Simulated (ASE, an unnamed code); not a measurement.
## 1T-ZrS2 zigzag nanoribbon, bare edges, Se on S sites (60 atoms): support functions against a reference

Aim: test how closely localised support functions follow the reference on 1T-ZrS2 zigzag nanoribbon, bare edges, Se on S sites (60 atoms), and at what cost. A setting counts as converged where the r.m.s. difference of forces stays under 1 % of the r.m.s. force.

Calculated with the unnamed code; Kohn-Sham DFT, PBE, PAW (set soft_2, large core), plane waves.

## Step 1: The starting structure

The cell holds 60 atoms: 20 Zr, 35 S and 5 Se. Cell: a = 14.640 Å, b = 24.792 Å, c = 12.920 Å, α = 90.0°, β = 90.0°, γ = 90.0°. It derives from ZrS2 (1T-ZrS2) and ZrSe2. 1T-ZrS2 (a = 3.66 Å), rectangular cell with x along the zigzag direction; strip nominally 15 Å wide, 4 periods, 10 Å of vacuum, 5 of 40 S replaced by Se at random; not relaxed, displaced by a Gaussian of 0.02 Å. Vacuum lies along b and c. The structure repeats along a.

What the set-up can't give: Beside vacuum, support functions can miss their usual error bounds without a warning. The main run has no spin polarisation, so any moments at edges, vacancies or dangling bonds can't form in it. Only the Γ point is sampled, in a cell whose periodic width is 15 Å.

## Step 2: Plane-wave single point

This run is the reference for what follows, at a cutoff of 420 eV.

input.yaml

```yaml
crystal:
  lattice:
    - [14.64, 0.0, 0.0]
    - [0.0, 24.79171, 0.0]
    - [0.0, 0.0, 12.92]
  atoms:
    - { symbol: Zr, position: [0.99922, 0.20177, 0.50084] }
    - { symbol: S, position: [0.00184, 0.28568, 0.61144] }
    - { symbol: S, position: [0.1239, 0.24462, 0.38374] }
    - { symbol: Zr, position: [0.12535, 0.3303, 0.49847] }
    - { symbol: S, position: [0.12443, 0.41608, 0.61267] }
    - { symbol: S, position: [0.99927, 0.37376, 0.3841] }
    - { symbol: Zr, position: [0.9997, 0.45832, 0.49832] }
    - { symbol: S, position: [0.00233, 0.54238, 0.61362] }
    - { symbol: S, position: [0.12497, 0.49992, 0.38624] }
    - { symbol: Zr, position: [0.12476, 0.58572, 0.50099] }
    - { symbol: Se, position: [0.12492, 0.67204, 0.61653] }
    - { symbol: S, position: [0.99927, 0.62795, 0.38663] }
    - { symbol: Zr, position: [0.99866, 0.71324, 0.50022] }
    - { symbol: S, position: [0.99965, 0.79774, 0.61367] }
    - { symbol: S, position: [0.12543, 0.7546, 0.38659] }
    - { symbol: Zr, position: [0.25264, 0.20221, 0.50042] }
    - { symbol: S, position: [0.2496, 0.28761, 0.61353] }
    - { symbol: S, position: [0.37626, 0.24415, 0.38793] }
    - { symbol: Zr, position: [0.37634, 0.33039, 0.50008] }
    - { symbol: Se, position: [0.37682, 0.41606, 0.61351] }
    - { symbol: S, position: [0.24991, 0.37181, 0.38987] }
    - { symbol: Zr, position: [0.25005, 0.45751, 0.49943] }
    - { symbol: S, position: [0.25263, 0.54214, 0.61641] }
    - { symbol: Se, position: [0.37925, 0.49861, 0.3868] }
    - { symbol: Zr, position: [0.37575, 0.58664, 0.50149] }
    - { symbol: S, position: [0.3741, 0.67046, 0.61186] }
    - { symbol: S, position: [0.24882, 0.62826, 0.38486] }
    - { symbol: Zr, position: [0.25267, 0.71272, 0.4992] }
    - { symbol: S, position: [0.24639, 0.79837, 0.61373] }
    - { symbol: S, position: [0.37498, 0.75659, 0.38667] }
    - { symbol: Zr, position: [0.49861, 0.20221, 0.49766] }
    - { symbol: S, position: [0.49843, 0.28873, 0.61251] }
    - { symbol: S, position: [0.62468, 0.24399, 0.38858] }
    - { symbol: Zr, position: [0.62465, 0.32927, 0.50309] }
    - { symbol: S, position: [0.62463, 0.41473, 0.61434] }
    - { symbol: S, position: [0.50079, 0.37166, 0.38791] }
    - { symbol: Zr, position: [0.49935, 0.45772, 0.50119] }
    - { symbol: S, position: [0.50143, 0.54241, 0.61383] }
    - { symbol: S, position: [0.62434, 0.49976, 0.38772] }
    - { symbol: Zr, position: [0.62703, 0.58496, 0.49945] }
    - { symbol: S, position: [0.62616, 0.67157, 0.61434] }
    - { symbol: S, position: [0.50078, 0.6276, 0.38513] }
    - { symbol: Zr, position: [0.50116, 0.71232, 0.49956] }
    - { symbol: S, position: [0.49958, 0.79826, 0.6117] }
    - { symbol: Se, position: [0.62561, 0.75479, 0.38782] }
    - { symbol: Zr, position: [0.74876, 0.20236, 0.49822] }
    - { symbol: S, position: [0.74866, 0.28672, 0.61014] }
    - { symbol: S, position: [0.87671, 0.24333, 0.3873] }
    - { symbol: Zr, position: [0.8762, 0.32961, 0.50057] }
    - { symbol: S, position: [0.87476, 0.41467, 0.61268] }
    - { symbol: S, position: [0.75024, 0.3728, 0.3866] }
    - { symbol: Zr, position: [0.74888, 0.45618, 0.50083] }
    - { symbol: S, position: [0.7511, 0.54295, 0.61225] }
    - { symbol: Se, position: [0.87368, 0.50057, 0.388] }
    - { symbol: Zr, position: [0.87794, 0.58554, 0.5019] }
    - { symbol: S, position: [0.87413, 0.67017, 0.61176] }
    - { symbol: S, position: [0.75073, 0.62875, 0.38787] }
    - { symbol: Zr, position: [0.75281, 0.71277, 0.49896] }
    - { symbol: S, position: [0.74821, 0.79817, 0.61532] }
    - { symbol: S, position: [0.87407, 0.75608, 0.38619] }
kpoints:
  mp_grid: { grid: [1, 1, 1] }
hamiltonian:
  xc: pbe
  pseudopotentials: { kind: paw, core: large }
scf:
  occupations: { method: gaussian, width: 0.025 }
output:
  forces: true
  populations: true
  dos:
    method: { smearing: { sigma: 0.08 } }
    de: 0.1
    projected: { site_lists: { S: [S], Se: [Se], Zr: [Zr] } }
  eigenvalues: true
  write_density: true
  write_potential: true
  volumetric_format: npy
```

Launch:

```
$ dft run input.yaml --threads 8 --pin off --max-ram 15872MiB --backend cpu --events-out ev --progress --plain --runs-dir out
```

Numbers of over 12 decimals in the logs are rounded to 6 here.

The program printed:

```text
Engine: dft, aarch64-unknown-linux-gnu
Pseudopotentials: kind: paw
Pseudopotential: Zr, paw, valence charge 12, recommended cutoff 420 eV (normal), Zr.paw
Pseudopotential: S, paw, valence charge 6, recommended cutoff 420 eV (normal), S.paw
Pseudopotential: Se, paw, valence charge 6, recommended cutoff 420 eV (normal), Se.paw#standard-large-core
[... 5 lines on functional and potentials left out ...]
Crystal: 60 atoms, lattice volume = 4689.322 Å³
Basis set: ecut = 420 eV, 91781 PW (Γ), exchange–correlation on 200×360×180 points (8 copies of the dense FFT grid, shifted against one another)
Bands: 300, of which v1, the nominal top of the filled ones, is band 240 counted from 1 (239 counted from 0)
Symmetry: 1 space group operations
Space group: P1 (ITA 1), of the structure as read, at distance tolerance 1.7e-4 Å
k-points: 1
[... 7 lines on functional and potentials left out ...]
Initial density: superposition of atomic densities (neutral atoms: chi_scale 0, normalization atom)
Initial wavefunctions: pseudopotential atomic-orbital guess
Functional: x = pbe(κ = 0.804, μ = 0.219515), c = pbe(β = 0.066725)
SCF iter   1: F=—  HF=-128234.637738 eV  |F-HF|=—  |Δ(HF+E_count)|=         —  Δρ=3.04e-2  dr2=2.68e2  ethr=3.10e-3  ⟨swp⟩=8.0  Hψ=1345  notcnv=0  defer=1
preconditioner: auto → Resta (q_TF=auto, 1.866 Å⁻¹)  ε∞=2.6  [insulator: Δε(μ)=0.870 eV  Ē_g=7.705 eV  σ=0.025 eV  W_gap=1.00  n_scr=524 (ndim 8)  ℏωp=9.7 eV  f_vac=0.620  D(μ)=0.00/eV (n_scr^D=0)  ε∞_Penn≈2.6  vacuum switching on, ρ_ref=4.3e-3 e/Å³]
SCF iter   2: F=—  HF=-128979.882749 eV  |F-HF|=—  |Δ(HF+E_count)|=    7.45e2  Δρ=1.29e-1  dr2=2.35e4  ethr=3.10e-3  ⟨swp⟩=26.0  Hψ=2220  notcnv=0  defer=57  recentre
preconditioner: auto → LDOS  [metal: Δε(μ)=0.022 eV  Ē_g=8.975 eV  σ=0.025 eV  W_gap=0.46  n_scr=524 (ndim 8)  ℏωp=9.3 eV  f_vac=0.616  D(μ)=82.30/eV (n_scr^D=436)  β→1.0]
SCF iter   3: F=—  HF=-128224.734755 eV  |F-HF|=—  |Δ(HF+E_count)|=    7.55e2  Δρ=2.59e-2  dr2=2.37e2  ethr=3.10e-3  ⟨swp⟩=14.0  Hψ=1653  notcnv=0  defer=56
SCF iter   4: F=—  HF=-128211.178773 eV  |F-HF|=—  |Δ(HF+E_count)|=    1.36e1  Δρ=2.04e-2  dr2=5.83e1  ethr=3.10e-3  ⟨swp⟩=8.0  Hψ=437  notcnv=0  defer=51
SCF iter   5: F=—  HF=-128207.045627 eV  |F-HF|=—  |Δ(HF+E_count)|=    4.13e0  Δρ=2.33e-2  dr2=2.97e2  ethr=3.10e-3  ⟨swp⟩=4.0  Hψ=523  notcnv=0  defer=52  recentre
SCF iter   6: F=—  HF=-128217.957692 eV  |F-HF|=—  |Δ(HF+E_count)|=    1.09e1  Δρ=1.72e-2  dr2=2.12e2  ethr=3.10e-3  ⟨swp⟩=13.0  Hψ=820  notcnv=0  defer=52
SCF iter   7: F=—  HF=-128217.662111 eV  |F-HF|=—  |Δ(HF+E_count)|=   2.96e-1  Δρ=1.64e-2  dr2=2.17e2  ethr=3.10e-3  ⟨swp⟩=7.0  Hψ=492  notcnv=0  defer=54
SCF iter   8: F=—  HF=-128209.119921 eV  |F-HF|=—  |Δ(HF+E_count)|=    8.54e0  Δρ=1.49e-2  dr2=1.80e2  ethr=3.10e-3  ⟨swp⟩=2.0  Hψ=415  notcnv=0  defer=55
SCF iter   9: F=—  HF=-128215.346622 eV  |F-HF|=—  |Δ(HF+E_count)|=    6.23e0  Δρ=2.88e-2  dr2=6.39e2  ethr=3.10e-3  ⟨swp⟩=9.0  Hψ=1176  notcnv=0  defer=52  recentre
SCF iter  10: F=—  HF=-128203.439751 eV  |F-HF|=—  |Δ(HF+E_count)|=    1.19e1  Δρ=7.61e-3  dr2=3.16e1  ethr=3.10e-3  ⟨swp⟩=5.0  Hψ=402  notcnv=0  defer=51
[...]
SCF iter  18: F=—  HF=-128202.404369 eV  |F-HF|=—  |Δ(HF+E_count)|=   5.05e-4  Δρ=1.39e-4  dr2=6.25e-3  ethr=3.77e-6  ⟨swp⟩=2.0  Hψ=255  notcnv=0  defer=50
SCF iter  19: F=—  HF=-128202.404209 eV  |F-HF|=—  |Δ(HF+E_count)|=   1.60e-4  Δρ=7.58e-5  dr2=2.02e-3  ethr=1.30e-6  ⟨swp⟩=2.0  Hψ=366  notcnv=0  defer=50
SCF iter  20: F=—  HF=-128202.404165 eV  |F-HF|=—  |Δ(HF+E_count)|=   4.43e-5  Δρ=4.47e-5  dr2=3.14e-4  ethr=4.21e-7  ⟨swp⟩=1.0  Hψ=250  notcnv=0  defer=50
SCF iter  21: F=—  HF=-128202.404154 eV  |F-HF|=—  |Δ(HF+E_count)|=   1.11e-5  Δρ=2.87e-5  dr2=1.49e-4  ethr=6.53e-8  ⟨swp⟩=5.0  Hψ=404  notcnv=0  defer=50
SCF iter  22: F=—  HF=-128202.404154 eV  |F-HF|=—  |Δ(HF+E_count)|=   3.15e-7  Δρ=1.31e-5  dr2=2.98e-5  ethr=3.10e-8  ⟨swp⟩=2.0  Hψ=303  notcnv=0  defer=50
SCF iter  23: F=—  HF=-128202.403807 eV  |F-HF|=—  |Δ(HF+E_count)|=   3.47e-4  Δρ=6.61e-6  dr2=6.22e-6  ethr=6.20e-9  ⟨swp⟩=2.0  Hψ=354  notcnv=0  defer=50
SCF iter  24: F=—  HF=-128202.403807 eV  |F-HF|=—  |Δ(HF+E_count)|=   4.03e-7  Δρ=3.86e-6  dr2=2.63e-6  ethr=1.30e-9  ⟨swp⟩=3.0  Hψ=306  notcnv=0  defer=50
SCF iter  25: F=—  HF=-128202.403807 eV  |F-HF|=—  |Δ(HF+E_count)|=   1.23e-7  Δρ=2.46e-6  dr2=9.22e-7  ethr=5.48e-10  ⟨swp⟩=2.0  Hψ=325  notcnv=0  defer=50
SCF iter  26: F=—  HF=-128202.403807 eV  |F-HF|=—  |Δ(HF+E_count)|=   2.69e-8  Δρ=1.23e-6  dr2=2.25e-7  ethr=1.92e-10  ⟨swp⟩=3.0  Hψ=345  notcnv=0  defer=50
SCF iter  27: F=-128202.403807 eV  HF=-128202.403807 eV  |F-HF|=6.18e-8  |Δ(HF+E_count)|=   1.42e-8  Δρ=7.46e-7  dr2=9.44e-8  ethr=2.08e-11  ⟨swp⟩=34.0  Hψ=3541  notcnv=0
SCF 1 converged in 27 iterations: F = -128202.403807 eV  dr2 = 9.44e-8
  greatest PAW one-centre occupation: 0.996 electrons in one spin orbital (limit 2), on the Zr atom at site 0 (counted from 0), in its partial waves of l = 0
WARN: The output density's exchange-correlation potential varies sharply where the density is thin. Do not read a vacuum level from v_tot or v_xc, or from such a field of the output density. On a cell that repeats whose density bears no net charge and no dipole along the vacuum's axis use v_es (v_loc + v_h of the components); [...]
SCF converged after 27 iterations
Free energy (F): -128202.403807 eV
Harris-Foulkes:  -128202.403807 eV  (|F-HF|=6.18e-8)
Internal energy: -128202.380711 eV  (E = F + TS)
E sigma→0 (E₀):  -128202.392259 eV
Entropy (-TS):   -0.023096 eV (-0.385 meV/atom)
Fermi energy:    -1.458300 eV
--- Per-component energies (eV) ---
  E_band       = -7571.750715
  E_kinetic    = 10871.827980
  E_local      = -157875.725045  (includes V_loc(G=0)·N_el)
  E_nonlocal   = 2836.942109
  E_hartree    = 72836.522930
  E_xc         = -7574.886900
  E_vxc        = -7270.192181  (∫ρ·V_xc dr)
  E_paw        = -91101.221148  (= ΣΔE_a)
  E_vpaw       = -1807.630674  (= ΣTr[D̂ρ^β])
  E_aug_tail   = 0.000540  (compensation charges beyond the density's cutoff)
  E_ewald      = 41804.158823
  E_smearing   = -0.023096  (= −TS)
  E_closure    = -0.000000  (closes the sum)
  Σ components = -128202.403807   (vs F -128202.403807, Δ=0.00e0)
--- Forces (eV/Å), atoms counted from 1 ---
  atom   1  Zr     0.31130828     2.14849394    -0.22349738
  atom   2  S     -0.14542730    -1.50464115     0.11720467
  atom   3  S      0.10104168    -1.15749228     0.76294544
  atom   4  Zr    -0.06916513     1.02617212    -0.30859713
  atom   5  S      0.02180876    -0.77953173     0.07694005
  atom   6  S     -0.00788596    -0.72060217     0.20817236
  atom   7  Zr     0.73553256     0.23167477     0.51164665
  atom   8  S     -0.12670486    -0.37195086     0.14017061
  atom   9  S      0.07199634    -0.30941218     0.00546236
  atom  10  Zr     0.29599012     0.36958543    -0.45276960
  atom  11  Se     0.03700596    -0.76269829     1.63542933
  atom  12  S      0.16235727    -0.53544630    -0.08592232
  atom  13  Zr    -0.33625558     1.87840966    -0.76423407
  atom  14  S      0.06911158    -0.53751130    -0.70310864
[...]
atom  59  S     -0.07946121    -0.59455032    -0.85140007
  atom  60  S      0.09531247    -0.07893103     0.71462891
  max |Σ_I F_I| component: 5.99e-5 eV/Å
--- Band table (eV) ---
  k-point 0: bands = ["-51.7693", "-51.7522", "-51.7317", "-51.7125", [... 284 levels ...], "1.0769", "1.1311", "1.1605", "1.1772", "1.1989", "1.2269", "1.3526", "1.3883", "1.4469", "1.5027", "1.6517", "1.6774"]
--- Löwdin populations: 60 sites ---
  site symbol       q [e]
     0     Zr     11.4167
     1      S      6.3239
     2      S      6.2979
[...]
59      S      6.2764
  spilling = 0.005831 (of n_electrons = 480.000000)
```

Wall time 59 s (8 threads of Arm Neoverse V2, shared host); peak memory 4.6 GiB; 7.5 min of CPU time.

In the SCF lines HF is the Harris–Foulkes energy and dr2 the Hartree energy of the density residual, in eV; the loop may stop once dr2 is under the threshold and the program's other checks hold. Hψ counts applications of the Hamiltonian.

The program notes that potentials were chosen by core size and the exchange-correlation potential is rough where the density is thin.

Numbers from this run:

* free energy: -128202.4038 eV
* free energy per atom: -2136.7067 eV/atom
* SCF cycles: 27
* r.m.s. force component: 0.7508 eV/Å
* longest force: 2.378 eV/Å
* Fermi energy: -1.458 eV
* levels partly filled by over 2 per cent: 2
* spilling of the projection: 0.005831

Neighbours are counted within 3.02 Å (S-Zr), 3.02 Å (Zr-Se).

Length of the force by element and coordination:

```csv
element,coordination,atoms,mean length of the force (eV/Å),spread,least,most
S,all,35,0.852,0.402,0.255,1.95
S,1,4,1,0.0649,0.888,1.04
S,2,3,0.782,0.0446,0.725,0.834
S,3,28,0.838,0.445,0.255,1.95
Se,all,5,1.91,0.385,1.23,2.38
Se,2,1,1.23,0,1.23,1.23
Se,3,4,2.08,0.203,1.80,2.38
Zr,all,20,1.53,0.489,0.655,2.28
Zr,3,4,2.15,0.0899,2.04,2.28
Zr,6,16,1.37,0.419,0.655,2.12
```

Löwdin charges by element and coordination (they lack the spilled electrons, 0.047 e an atom on average):

```csv
element,coordination,atoms,mean charge (e),spread,least,most
S,all,35,-0.305,0.0466,-0.355,-0.197
S,1,4,-0.202,0.0028,-0.205,-0.197
S,2,3,-0.274,0.0039,-0.276,-0.268
S,3,28,-0.324,0.0272,-0.355,-0.246
Se,all,5,-0.218,0.037,-0.244,-0.145
Se,2,1,-0.145,0,-0.145,-0.145
Se,3,4,-0.236,0.0064,-0.244,-0.227
Zr,all,20,0.729,0.0754,0.580,0.806
Zr,3,4,0.583,0.0025,0.580,0.587
Zr,6,16,0.766,0.02,0.726,0.806
```

States in the cell by windows of 1 eV, zero at the Fermi level; the larger projections on atomic orbitals stand beside the total:

```csv
from (eV),to (eV),total,S p,Zr d,Se p,S s
-14,-13,10.6,0.1,0.6,0.0,7.3
-13,-12,31.4,0.2,3.0,0.0,21.1
-12,-11,25.4,0.2,2.4,0.0,18.6
-11,-10,12.6,0.1,0.6,0.0,11.5
-10,-6,0.0,0.0,0.0,0.0,0.0
-6,-5,5.9,3.5,1.4,0.3,0.1
-5,-4,34.2,21.3,7.8,2.1,0.7
-4,-3,65.5,40.8,15.8,5.0,1.1
-3,-2,60.8,38.8,12.5,6.4,1.0
-2,-1,39.7,29.0,4.0,5.3,0.4
-1,0,36.9,23.6,8.3,2.9,0.2
0,1,34.0,8.7,20.6,0.8,0.4
1,2,39.6,6.9,29.1,0.8,0.2
```

The curve was stored every 0.10 eV, coarse against its broadening of 0.08 eV, so these counts are rough.

The stored curve holds about 323 of the 480 electrons; the rest, give or take the few that broadening carries across the Fermi level, lie in deeper levels below its range.

The levels nearest the highest filled one (over half full), pooled over k-points and spins:

```csv
level less the highest filled one (eV),occupation
-0.265,2
-0.254,2
-0.236,2
-0.211,2
-0.0884,2
0,1.47
0.0224,0.527
0.0803,0
0.0903,0
0.0931,0
0.115,0
0.118,0
```

Electrostatic potential energy in the ab plane at fractional z = 0.384, with atoms of S and Se within 0.2 Å of it. With pseudopotentials it is smooth inside the atoms' cores, unlike the true potential.

Ten even steps from '0' (-39 eV) to '9' (5 eV), each cell a mean:
```
99999999999999999999999999999999999999999
99999999999999999999999999999999999999999
99999999999999999999999999999999999999999
99999999999999999999999999999999999999999
99999999999999989999999998899999999889999
99841215899985111389998510016999972112699
89874447898887544789888743357888886445898
88999999988899999998888999999888899999998
12689998412158999862113799997211269999731
34788888643468888874335888888543588888863
99998889999999888899999988889999998888999
99842225899985101279999622237999862001689
88863336888886312478888743357888874223688
88999999988889999998888999999888899999988
22689998522258999863224799997322379999742
23688888532258888863224788887422478888853
99988888999999888899999988889999998888999
99852236899986322589998732247999985223689
88842225888886222478888632237888874222688
88889998888888888888888888888888888888888
88999999988899999998888999999888899999988
99999999999999999999999999999999999999999
99999999999999999999999999999999999999999
99999999999999999999999999999999999999999
```
Columns run along a (14.6 Å; values clipped at the 3rd and 97th percentile), rows up along b (24.8 Å). Atoms in or near the plane, at fractional coordinates: S at (0.12, 0.24), S at (0.00, 0.37), S at (0.12, 0.50), S at (0.00, 0.63), S at (0.13, 0.75), S at (0.38, 0.24), S at (0.25, 0.37), Se at (0.38, 0.50), S at (0.25, 0.63), S at (0.37, 0.76), S at (0.62, 0.24), S at (0.50, 0.37), S at (0.62, 0.50), S at (0.50, 0.63) and more.

Valence density in the ab plane at fractional z = 0.384, with atoms of S and Se within 0.2 Å of it. It is the smooth field of the valence electrons, not physical close to the nuclei.

Values in units of 1e-1 e/Å³, 13 rows by 16 columns, each cell a mean:
```
0.0 0.0 0.0 0.0 0.0 0.0 0.0 0.0 0.0 0.0 0.0 0.0 0.0 0.0 0.0 0.0
0.0 0.0 0.0 0.0 0.0 0.0 0.0 0.0 0.0 0.0 0.0 0.0 0.0 0.0 0.0 0.0
0.5 3.0 3.6 0.8 0.5 3.2 3.8 0.8 0.5 2.7 3.1 0.9 0.5 3.2 3.7 0.8
1.4 5.6 5.8 2.1 1.4 5.5 5.6 2.1 1.6 4.6 4.5 2.3 1.5 5.6 5.7 2.0
6.5 1.9 1.3 6.2 6.6 1.9 1.2 6.1 6.5 2.0 1.2 6.2 6.7 2.0 1.3 6.2
3.2 1.8 1.8 2.9 3.1 1.7 1.8 2.9 3.3 1.9 1.8 2.8 3.1 2.0 1.9 3.0
1.5 7.5 8.0 2.3 1.4 6.0 6.0 2.9 1.6 7.5 8.0 2.3 1.7 6.1 6.1 2.5
4.5 1.5 1.1 3.7 4.3 1.5 1.3 3.7 4.2 1.4 1.1 3.8 4.4 1.5 1.2 4.0
5.4 2.0 1.4 5.4 5.7 2.0 1.4 5.4 5.6 2.1 1.4 5.3 5.5 2.0 1.4 5.2
1.3 6.3 6.7 1.9 1.2 6.1 6.6 2.1 1.3 6.2 6.6 1.9 1.2 6.0 6.5 2.1
0.8 2.6 2.9 0.9 0.7 2.6 3.1 1.1 0.8 2.6 3.0 1.0 0.8 2.6 3.2 1.1
0.0 0.0 0.0 0.0 0.0 0.0 0.0 0.0 0.0 0.0 0.0 0.0 0.0 0.0 0.0 0.0
0.0 0.0 0.0 0.0 0.0 0.0 0.0 0.0 0.0 0.0 0.0 0.0 0.0 0.0 0.0 0.0
```
Columns run along a (14.6 Å), rows up along b (24.8 Å). Atoms in or near the plane, at fractional coordinates: S at (0.12, 0.24), S at (0.00, 0.37), S at (0.12, 0.50), S at (0.00, 0.63), S at (0.13, 0.75), S at (0.38, 0.24), S at (0.25, 0.37), Se at (0.38, 0.50), S at (0.25, 0.63), S at (0.37, 0.76), S at (0.62, 0.24), S at (0.50, 0.37), S at (0.62, 0.50), S at (0.50, 0.63) and more.

Mean Löwdin charges: S -0.31, Se -0.22, Zr +0.73 e (they miss 0.58 % of the electrons, so they add up to more than the cell's charge). Just under the Fermi level the largest share is S p (51 % of the projected weight), just over it Zr d (51 % of the projected weight).

(Part 1 of 2 ends here.)

[Logs are printed without paths, hosts, clocks, repeated set-up lines and the standing remarks that a program may print on its own settings, such as how far it seeks lower states.]

[Hosts, paths, dates, database ids (printed as entryN), source tags and the programs' standing remarks are cut or masked in the printed files.]
